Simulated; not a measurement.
Computed results, one entry a study.

```
Simulated STM of Ag(100)-(2x1) missing row
1.0
     5.78413    0.00000    0.00000
     0.00000    2.89207    0.00000
     0.00000    0.00000   23.13500
Ag
7
Direct
  0.25000 0.50000 0.36741
  0.75000 0.50000 0.36741
  0.00000 0.00000 0.45580
  0.50000 0.00000 0.45580
  0.25711 0.50000 0.54207
  0.74289 0.50000 0.54207
  0.00000 0.00000 0.62119
# method: plane-wave DFT, PBEsol, built-in PAW; Tersoff-Hamann images (and 1 further level or step)
# program: unnamed code
# settings of one run: cutoff 420 eV, 10×20×1 k-mesh, Fermi-Dirac occupations, smearing width 0.05 eV, surface Ag(100)-(2x1) missing row, biases (-0.3, -1, -2, 0.3, 1, 2) V, heights (3.5) Å, PAW set soft 2
# cost: 4 runs, 3.5 min in all on 4 threads of Arm Neoverse V2, shared host (the runs of this entry)
# notes: The program’s warnings: published levels not confirmed and xc potential rough in thin density. The in-plane cell was held at the value typed in, not relaxed. Spin-orbit coupling is left out, which matters for the bands of elements this heavy.
# work function: 4.20 eV
# filled states, sample bias -0.3 V, setpoint the mean density at 3.5 Å: corrugation 0.74 Å, highest over Ag
# filled states, sample bias -1 V, setpoint the mean density at 3.5 Å: corrugation 0.89 Å, highest over Ag
# filled states, sample bias -2 V, setpoint the mean density at 3.5 Å: corrugation 0.88 Å, highest over Ag
# empty states, sample bias +0.3 V, setpoint the mean density at 3.5 Å: corrugation 0.83 Å, highest over Ag
# empty states, sample bias +1 V, setpoint the mean density at 3.5 Å: corrugation 0.92 Å, highest over Ag
# empty states, sample bias +2 V, setpoint the mean density at 3.5 Å: corrugation 0.95 Å, highest over Ag
```

[Logs are printed without paths, hosts, clocks, repeated set-up lines and the standing remarks that a program may print on its own settings, such as how far it seeks lower states.]

[Hosts, paths, dates, database ids (printed as entryN), source tags and the programs' standing remarks are cut or masked in the printed files.]
